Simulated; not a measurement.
# Pulling apart: apex to apex contact, between Ir (111) faces with pyramids, part 2 of 6

Aim: conductance and force as the electrodes are drawn apart.

DFT PBE, plane waves, PAW; relaxation of a junction, electrodes held but for their tips (the session's first sound run).

So far. Step 2 (Relaxation of the scattering region, displacement -1 Å): The largest force component on a free atom ends at 0.013 eV/Å, under the limit of 0.06. 

## (3) Transmission, displacement -1 Å

This step: DFT PBE, plane waves, PAW; transmission of a junction between electrodes.

The cell is now read as a scatterer between two semi-infinite leads, named by two sites one period apart. The scattering states in its self-consistent potential are matched to the leads' states at each energy. A mesh across the current samples the surface zone of the faces.

input.yaml reads:

```yaml
crystal:
  lattice:
    - [8.2095097296, 0.0, 0.0]
    - [4.1047548648, 7.1096439784, 0.0]
    - [0.0, 0.0, 21.2591544189]
  atoms:
    - { symbol: Ir, position: [0.722222222, 0.722222222, 2.0e-10] }
    - { symbol: Ir, position: [0.722222222, 0.055555556, 2.0e-10] }
    - { symbol: Ir, position: [0.722222222, 0.388888889, 2.0e-10] }
    - { symbol: Ir, position: [0.055555556, 0.722222222, 2.0e-10] }
    - { symbol: Ir, position: [0.0555555557, 0.0555555557, 2.0e-10] }
    - { symbol: Ir, position: [0.0555555557, 0.3888888887, 2.0e-10] }
    - { symbol: Ir, position: [0.388888889, 0.722222222, 2.0e-10] }
    - { symbol: Ir, position: [0.3888888887, 0.0555555557, 2.0e-10] }
    - { symbol: Ir, position: [0.388888889, 0.388888889, 2.0e-10] }
    - { symbol: Ir, position: [0.8333333333, 0.8333333333, 0.1051003957] }
    - { symbol: Ir, position: [0.833333333, 0.166666667, 0.1051003957] }
    - { symbol: Ir, position: [0.833333333, 0.5, 0.1051003957] }
    - { symbol: Ir, position: [0.166666667, 0.833333333, 0.1051003957] }
    - { symbol: Ir, position: [0.1666666667, 0.1666666667, 0.1051003957] }
    - { symbol: Ir, position: [0.166666667, 0.5, 0.1051003957] }
    - { symbol: Ir, position: [0.5, 0.833333333, 0.1051003957] }
    - { symbol: Ir, position: [0.5, 0.166666667, 0.1051003957] }
    - { symbol: Ir, position: [0.5, 0.5, 0.1051003957] }
    - { symbol: Ir, position: [0.9444444443, 0.9444444443, 0.2102007912] }
    - { symbol: Ir, position: [0.944444444, 0.277777778, 0.2102007912] }
    - { symbol: Ir, position: [0.9444444443, 0.6111111113, 0.2102007912] }
    - { symbol: Ir, position: [0.277777778, 0.944444444, 0.2102007912] }
    - { symbol: Ir, position: [0.277777778, 0.277777778, 0.2102007912] }
    - { symbol: Ir, position: [0.277777778, 0.611111111, 0.2102007912] }
    - { symbol: Ir, position: [0.6111111113, 0.9444444443, 0.2102007912] }
    - { symbol: Ir, position: [0.611111111, 0.277777778, 0.2102007912] }
    - { symbol: Ir, position: [0.611111111, 0.611111111, 0.2102007912] }
    - { symbol: Ir, position: [0.3910766041, 0.3910766041, 0.3050228902] }
    - { symbol: Ir, position: [0.7178467917, 0.3910766041, 0.3050228902] }
    - { symbol: Ir, position: [0.3910766041, 0.7178467917, 0.3050228902] }
    - { symbol: Ir, position: [0.5, 0.5, 0.3952290139] }
    - { symbol: Ir, position: [0.5, 0.5, 0.4996705904] }
    - { symbol: Ir, position: [0.6089233959, 0.6089233959, 0.5898767142] }
    - { symbol: Ir, position: [0.2821532083, 0.6089233959, 0.5898767142] }
    - { symbol: Ir, position: [0.6089233959, 0.2821532083, 0.5898767142] }
    - { symbol: Ir, position: [0.388888889, 0.388888889, 0.6846988132] }
    - { symbol: Ir, position: [0.388888889, 0.722222222, 0.6846988132] }
    - { symbol: Ir, position: [0.3888888887, 0.0555555557, 0.6846988132] }
    - { symbol: Ir, position: [0.722222222, 0.388888889, 0.6846988132] }
    - { symbol: Ir, position: [0.722222222, 0.722222222, 0.6846988132] }
    - { symbol: Ir, position: [0.722222222, 0.055555556, 0.6846988132] }
    - { symbol: Ir, position: [0.0555555557, 0.3888888887, 0.6846988132] }
    - { symbol: Ir, position: [0.055555556, 0.722222222, 0.6846988132] }
    - { symbol: Ir, position: [0.0555555557, 0.0555555557, 0.6846988132] }
    - { symbol: Ir, position: [0.5, 0.5, 0.7897992087] }
    - { symbol: Ir, position: [0.5, 0.833333333, 0.7897992087] }
    - { symbol: Ir, position: [0.5, 0.166666667, 0.7897992087] }
    - { symbol: Ir, position: [0.833333333, 0.5, 0.7897992087] }
    - { symbol: Ir, position: [0.8333333333, 0.8333333333, 0.7897992087] }
    - { symbol: Ir, position: [0.833333333, 0.166666667, 0.7897992087] }
    - { symbol: Ir, position: [0.166666667, 0.5, 0.7897992087] }
    - { symbol: Ir, position: [0.166666667, 0.833333333, 0.7897992087] }
    - { symbol: Ir, position: [0.1666666667, 0.1666666667, 0.7897992087] }
    - { symbol: Ir, position: [0.611111111, 0.611111111, 0.8948996042] }
    - { symbol: Ir, position: [0.6111111113, 0.9444444443, 0.8948996042] }
    - { symbol: Ir, position: [0.611111111, 0.277777778, 0.8948996042] }
    - { symbol: Ir, position: [0.9444444443, 0.6111111113, 0.8948996042] }
    - { symbol: Ir, position: [0.9444444443, 0.9444444443, 0.8948996042] }
    - { symbol: Ir, position: [0.944444444, 0.277777778, 0.8948996042] }
    - { symbol: Ir, position: [0.277777778, 0.611111111, 0.8948996042] }
    - { symbol: Ir, position: [0.277777778, 0.944444444, 0.8948996042] }
    - { symbol: Ir, position: [0.277777778, 0.277777778, 0.8948996042] }
kpoints:
  mp_grid: { grid: [4, 4, 1] }
scf:
  occupations: { method: fermi_dirac, width: 0.1 }
hamiltonian:
  xc: pbe
output:
  transmission:
    leads: [[53, 0]]
    e_range: [-0.28, 0.28]
    de: 0.035
    kmesh: [4, 4]
  write_potential: true
  write_density: true
  volumetric_format: npy
```

Started as:

```console
$ dft run input.yaml --threads 8 --pin off --max-ram 20480MiB --backend cpu --events-out ev --progress --plain --runs-dir out
```

Numbers of over 12 decimals in the logs are rounded to 6 here.

The program printed:

```text
[...]
Crystal: 62 atoms, lattice volume = 1240.827 Å³
Basis set: ecut = 420 eV, 24293 PW (Γ)
Bands: 633, of which v1, the nominal top of the filled ones, is band 527 counted from 1 (526 counted from 0)
Symmetry: 12 space group operations
[...]
k-points: 4 of 16
[...]
SCF iter   1: F=—  HF=-739964.139977 eV  |F-HF|=—  |Δ(HF+E_count)|=         —  Δρ=1.48e-2  dr2=5.35e1  ethr=1.77e-3  ⟨swp⟩=7.2  Hψ=9491  notcnv=0  defer=94
[...]
SCF iter  10: F=-739963.608184 eV  HF=-739963.608184 eV  |F-HF|=4.10e-8  |Δ(HF+E_count)|=   2.50e-8  Δρ=1.73e-6  dr2=7.81e-8  ethr=9.49e-12  ⟨swp⟩=11.8  Hψ=7670  notcnv=0
SCF 1 converged in 10 iterations: F = -739963.608184 eV  dr2 = 7.81e-8
[...]
transmission: 19 of 152 steps passed
transmission: 34 of 152 steps passed
[...]
transmission: 152 of 152 steps passed
WARN: The output density's exchange-correlation potential varies sharply where the density is thin. Do not read a vacuum level from v_tot or v_xc, or from such a field of the output density. On a cell that repeats whose density bears no net charge and no dipole along the vacuum's axis use v_es (v_loc + v_h of the components); under efield.dipole_correction with no amplitude use v_es + v_field, which holds any externa [...]
SCF converged after 10 iterations
Free energy (F): -739963.608184 eV
[...]
Internal energy: -739961.366379 eV  (E = F + TS)
E sigma→0 (E₀):  -739962.487282 eV
Entropy (-TS):   -2.241805 eV (-36.158 meV/atom)
Fermi energy:    16.622183 eV
[...]
--- Band table (eV) ---
  k-point 0: bands = [... 523 lower, 16.4264, 16.4264, 16.4628, 16.4681, 16.4681, 16.4779, 16.5374, 16.5374, ... 102 higher]
  k-point 1: bands = [... 523 lower, 16.4851, 16.5429, 16.5607, 16.5985, 16.6172, 16.6493, 16.6850, 16.6981, ... 102 higher]
  k-point 2: bands = [... 523 lower, 16.5211, 16.5218, 16.5413, 16.5829, 16.5944, 16.6051, 16.6964, 16.7030, ... 102 higher]
  k-point 3: bands = [... 523 lower, 16.5991, 16.6503, 16.6877, 16.7354, 16.7585, 16.7898, 16.8154, 16.8791, ... 102 higher]
--- Transmission ---
  basis      : 511 plane waves across, 38 finite elements along
  points     : 4, standing for a mesh of 4 x 4
  filling    : by the input's occupations and mesh, since the crystals that have channels conduct as metals do. If one of these is a semiconductor, that mesh has misplaced its level
  energies   : 17 from -0.280000 to 0.280000 eV about the Fermi level, 0.035000 eV apart; the leads are filled to 0.000000 eV, and channels, transmission and decay are at 0.000000 eV
  crystal 0  : Ir9, at the sites [53, 0], period 2.2343 Å, over 13.41 Å; its Hamiltonian steps by up to 58.3 meV: too much for a lead, lay more layers or, if its atoms are ordered, name the step of that order
    offset         : up to 0.0000 Å between an atom of the period and one for which it stands
    filled         : 34.1 meV under the level at which it is neutral
    channels       : 1.325000e1 a spin
    conductance    : 1.7345e15 S/m² at 300 K; may be off by some 0.0 % by where its bands' edges are placed, 12.0 % from the k-mesh, 1.6 % from the distance to neutral
  junction   : crystal 0 to crystal 0, -0.42 to 18.61 Å
    transmission   : 2.134509e0 a spin
    conductance    : 2.7534e14 S/m² at 300 K (2.2498e14 on every other point, 2.7385e14 on every other energy)
    error estimate : 0.5 % from the energy spacing and 13.4 % from band edges of the leads and from resonances (wavevectors taken as independent; lower de), 27.1 % from the k-mesh, 51.7 % from the steps of its leads' Hamiltonians or their offsets (lay more layers), 0.3 % from the distance to neutral
    resistance     : 3.0561e-3 Ω µm² beyond half of each lead's own
```

It took 28 min on 8 threads of Arm Neoverse N1, shared host; peak memory 12 GiB.

This step gave:

- energy at zero smearing: -739962.4873 eV
- transmission at the energy nearest the Fermi level, one spin: 2.135
- step of the lead's Hamiltonian: 58.3 meV
- conductance of the junction: 2.074 G₀
- conductance of the bulk lead, a 3×3 cell, mean over the mesh: 13.07 G₀
- channels of the bulk lead, one spin, mean over the mesh: 13.25

Transmission, one spin against energy, zero at the Fermi level:

```tsv
energy (eV)	transmission, one spin
-0.280	2.00
-0.245	1.81
-0.210	1.72
-0.175	1.70
-0.140	1.76
-0.105	1.81
-0.070	1.90
-0.035	2.06
0.000	2.13
0.035	2.14
0.070	2.00
0.105	2.03
0.140	2.08
0.175	2.06
0.210	2.05
0.245	2.05
0.280	1.83
```

The open channels of the lead, one spin by energy, zero at the Fermi level:

```tsv
energy (eV)	open channels of the lead, one spin
-0.280	13
-0.245	12.9
-0.210	12.9
-0.175	12.9
-0.140	12.9
-0.105	12.9
-0.070	12.9
-0.035	12.5
0.000	13.2
0.035	13.2
0.070	13.6
0.105	13.6
0.140	13.2
0.175	14.4
0.210	15
0.245	14.8
0.280	14.8
```

Planar mean of the electrostatic potential energy, less the Fermi level against z:

z (Å), planar mean of the electrostatic potential energy, less the Fermi level (eV) and a bar from the least value:
```
      0.0      -24.4 
      0.5      -15.1 ##########
      1.0       -2.4 #######################
      1.5       -7.7 #################
      2.0      -21.9 ###
      2.5      -21.4 ###
      3.0       -6.8 ##################
      3.5       -2.6 #######################
      4.0      -15.9 #########
      4.5      -23.9 #
      5.0      -13.7 ###########
      5.5       -1.1 ########################
      6.0       -2.3 #######################
      6.5       -4.7 ####################
      7.0       -1.6 ########################
      7.5        2.6 ############################
      8.0        2.4 ############################
      8.5        2.1 ###########################
      9.0        3.4 #############################
      9.5        4.5 ##############################
     10.0        3.5 #############################
     10.5        2.1 ###########################
     11.0        2.3 ############################
     11.5        2.7 ############################
     12.0       -1.3 ########################
     12.5       -4.6 #####################
     13.0       -2.5 #######################
     13.5       -0.9 ########################
     14.0      -12.9 ############
     14.5      -23.8 #
     15.0      -16.6 ########
     15.5       -2.7 #######################
     16.0       -6.1 ###################
     16.5      -20.8 ####
     17.0      -22.4 ##
     17.5       -8.5 #################
     18.0       -2.1 #######################
     18.5      -14.3 ##########
     19.0      -24.1 
     19.5      -15.9 #########
     20.0       -2.7 #######################
     20.5       -7.0 ##################
     21.0      -21.5 ###
```

By hand: the program gives 2.7534 × 10^14 S/m² over the cell's cross-section of 58.37 Å² = 5.837 × 10^-19 m², so one cell conducts 1.607 × 10^-4 S. Divided by G0 = 2e²/h = 7.748 × 10^-5 S this is 2.07 G0, a resistance of 6.22 kΩ.

The conductance is 2.07 G₀. The lead's Hamiltonian steps by 58.3 meV, which the program calls too much for a lead. The largest term of the program's error estimate is 52 %, from the steps of its leads' Hamiltonians or their offsets.

## (4) Relaxing the junction, displacement -0.7 Å

This step: DFT PBE, plane waves, PAW; relaxation of a junction, electrodes held but for their tips.

The electrodes are moved to a displacement of -0.7 Å, starting from the last relaxed geometry, with the added length put in thirds behind each tip atom and into one gap between the tips; the free atoms then relax.

The cell differs from the one that the last finished run ended in (c 21.259 → 21.559 Å).

input.yaml reads:

```yaml
crystal:
  lattice:
    - [8.2095097296, 0.0, 0.0]
    - [4.1047548648, 7.1096439784, 0.0]
    - [0.0, 0.0, 21.5591544189]
  atoms:
    - { symbol: Ir, position: [0.722222222, 0.722222222, 0.0] }
    - { symbol: Ir, position: [0.722222222, 0.055555556, 0.0] }
    - { symbol: Ir, position: [0.722222222, 0.388888889, 0.0] }
    - { symbol: Ir, position: [0.055555556, 0.722222222, 0.0] }
    - { symbol: Ir, position: [0.055555556, 0.055555556, 0.0] }
    - { symbol: Ir, position: [0.055555556, 0.388888889, 0.0] }
    - { symbol: Ir, position: [0.388888889, 0.722222222, 0.0] }
    - { symbol: Ir, position: [0.388888889, 0.055555556, 0.0] }
    - { symbol: Ir, position: [0.388888889, 0.388888889, 0.0] }
    - { symbol: Ir, position: [0.833333333, 0.833333333, 0.103637902] }
    - { symbol: Ir, position: [0.833333333, 0.166666667, 0.103637902] }
    - { symbol: Ir, position: [0.833333333, 0.5, 0.103637902] }
    - { symbol: Ir, position: [0.166666667, 0.833333333, 0.103637902] }
    - { symbol: Ir, position: [0.166666667, 0.166666667, 0.103637902] }
    - { symbol: Ir, position: [0.166666667, 0.5, 0.103637902] }
    - { symbol: Ir, position: [0.5, 0.833333333, 0.103637902] }
    - { symbol: Ir, position: [0.5, 0.166666667, 0.103637902] }
    - { symbol: Ir, position: [0.5, 0.5, 0.103637902] }
    - { symbol: Ir, position: [0.944444444, 0.944444444, 0.207275805] }
    - { symbol: Ir, position: [0.944444444, 0.277777778, 0.207275805] }
    - { symbol: Ir, position: [0.944444444, 0.611111111, 0.207275805] }
    - { symbol: Ir, position: [0.277777778, 0.944444444, 0.207275805] }
    - { symbol: Ir, position: [0.277777778, 0.277777778, 0.207275805] }
    - { symbol: Ir, position: [0.277777778, 0.611111111, 0.207275805] }
    - { symbol: Ir, position: [0.611111111, 0.944444444, 0.207275805] }
    - { symbol: Ir, position: [0.611111111, 0.277777778, 0.207275805] }
    - { symbol: Ir, position: [0.611111111, 0.611111111, 0.207275805] }
    - { symbol: Ir, position: [0.391076604, 0.391076604, 0.300778435] }
    - { symbol: Ir, position: [0.717846792, 0.391076604, 0.300778435] }
    - { symbol: Ir, position: [0.391076604, 0.717846792, 0.300778435] }
    - { symbol: Ir, position: [0.5, 0.5, 0.394367723] }
    - { symbol: Ir, position: [0.5, 0.5, 0.501994375] }
    - { symbol: Ir, position: [0.608923396, 0.608923396, 0.595583663] }
    - { symbol: Ir, position: [0.282153208, 0.608923396, 0.595583663] }
    - { symbol: Ir, position: [0.608923396, 0.282153208, 0.595583663] }
    - { symbol: Ir, position: [0.388888889, 0.388888889, 0.689086293] }
    - { symbol: Ir, position: [0.388888889, 0.722222222, 0.689086293] }
    - { symbol: Ir, position: [0.388888889, 0.055555556, 0.689086293] }
    - { symbol: Ir, position: [0.722222222, 0.388888889, 0.689086293] }
    - { symbol: Ir, position: [0.722222222, 0.722222222, 0.689086293] }
    - { symbol: Ir, position: [0.722222222, 0.055555556, 0.689086293] }
    - { symbol: Ir, position: [0.055555556, 0.388888889, 0.689086293] }
    - { symbol: Ir, position: [0.055555556, 0.722222222, 0.689086293] }
    - { symbol: Ir, position: [0.055555556, 0.055555556, 0.689086293] }
    - { symbol: Ir, position: [0.5, 0.5, 0.792724195] }
    - { symbol: Ir, position: [0.5, 0.833333333, 0.792724195] }
    - { symbol: Ir, position: [0.5, 0.166666667, 0.792724195] }
    - { symbol: Ir, position: [0.833333333, 0.5, 0.792724195] }
    - { symbol: Ir, position: [0.833333333, 0.833333333, 0.792724195] }
    - { symbol: Ir, position: [0.833333333, 0.166666667, 0.792724195] }
    - { symbol: Ir, position: [0.166666667, 0.5, 0.792724195] }
    - { symbol: Ir, position: [0.166666667, 0.833333333, 0.792724195] }
    - { symbol: Ir, position: [0.166666667, 0.166666667, 0.792724195] }
    - { symbol: Ir, position: [0.611111111, 0.611111111, 0.896362097] }
    - { symbol: Ir, position: [0.611111111, 0.944444444, 0.896362097] }
    - { symbol: Ir, position: [0.611111111, 0.277777778, 0.896362097] }
    - { symbol: Ir, position: [0.944444444, 0.611111111, 0.896362097] }
    - { symbol: Ir, position: [0.944444444, 0.944444444, 0.896362097] }
    - { symbol: Ir, position: [0.944444444, 0.277777778, 0.896362097] }
    - { symbol: Ir, position: [0.277777778, 0.611111111, 0.896362097] }
    - { symbol: Ir, position: [0.277777778, 0.944444444, 0.896362097] }
    - { symbol: Ir, position: [0.277777778, 0.277777778, 0.896362097] }
kpoints:
  mp_grid: { grid: [2, 2, 1] }
scf:
  occupations: { method: fermi_dirac, width: 0.1 }
hamiltonian:
  xc: pbe
relax:
  constraints:
    - { sites: [0, 1, 2, 3, 4, 5, 6, 7, 8, 9, 10, 11, 12, 13, 14, 15, 16, 17, 18, 19, 20, 21, 22, 23, 24, 25, 26, 35, 36, 37, 38, 39, 40, 41, 42, 43, 44, 45, 46, 47, 48, 49, 50, 51, 52, 53, 54, 55, 56, 57, 58, 59, 60, 61] }
  f_tol: 0.06
  max_steps: 35
basis:
  ecutwfc: "350 eV"
```

The program printed:

```text
[...]
Crystal: 62 atoms, lattice volume = 1258.337 Å³
Basis set: ecut = 350 eV, 18761 PW (Γ), exchange–correlation on 108×108×270 points (8 copies of the dense FFT grid, shifted against one another)
Bands: 633, of which v1, the nominal top of the filled ones, is band 527 counted from 1 (526 counted from 0)
Symmetry: 12 space group operations
[...]
k-points: 2 of 4
[...]
- { symbol: Ir, position: [0.055556, 0.388889, 2.0967741543927388e-10] }
    - { symbol: Ir, position: [0.388889, 0.722222, 2.0967741543927388e-10] }
    - { symbol: Ir, position: [0.388889, 0.055556, 2.0967741543927388e-10] }
[...]
- { symbol: Ir, position: [0.944444, 0.277778, 0.896362] }
    - { symbol: Ir, position: [0.277778, 0.611111111, 0.896362] }
    - { symbol: Ir, position: [0.277778, 0.944444, 0.896362] }
    - { symbol: Ir, position: [0.277778, 0.277778, 0.896362] }
[key lines of the parts left out:]
SCF converged after 7 iterations
Free energy (F): -739961.917860 eV
Fermi energy:    16.244060 eV
```

The job ended after 83 s (8 threads; peak memory 4.7 GiB; 11 min of CPU time).

Relaxation path:

```tsv
step	energy less that of the first step (eV)	largest force component (eV/Å)
1	0.0000	0.6393
2	-0.1395	0.1596
3	-0.1480	0.0090
```

The run keeps the 12 symmetry operations that it works with, so distortions that break them were not tested.

The atoms that moved most (Å):

```tsv
atom	dx	dy	dz	length
Ir35	0.000	0.039	-0.038	0.054
Ir33	-0.034	-0.020	-0.038	0.054
Ir34	0.034	-0.020	-0.038	0.054
Ir29	-0.034	0.020	0.038	0.054
Ir28	0.034	0.020	0.038	0.054
Ir30	0.000	-0.039	0.038	0.054
Ir32	0.000	0.000	-0.015	0.015
Ir31	0.000	0.000	0.015	0.015
```

By hand: the energy changes by -0.5773 eV over 0.30 Å, a mean force of -1.924 eV/Å × 1.602 = -3.08 nN, on the relaxations' thin mesh.

The largest force component on a free atom ends at 0.009 eV/Å, under the limit of 0.06. 

(Part 2 of 6 ends here.)

[Logs are printed without paths, hosts, clocks, repeated set-up lines and the standing remarks that a program may print on its own settings, such as how far it seeks lower states.]

[Hosts, paths, dates, database ids (printed as entryN), source tags and the programs' standing remarks are cut or masked in the printed files.]
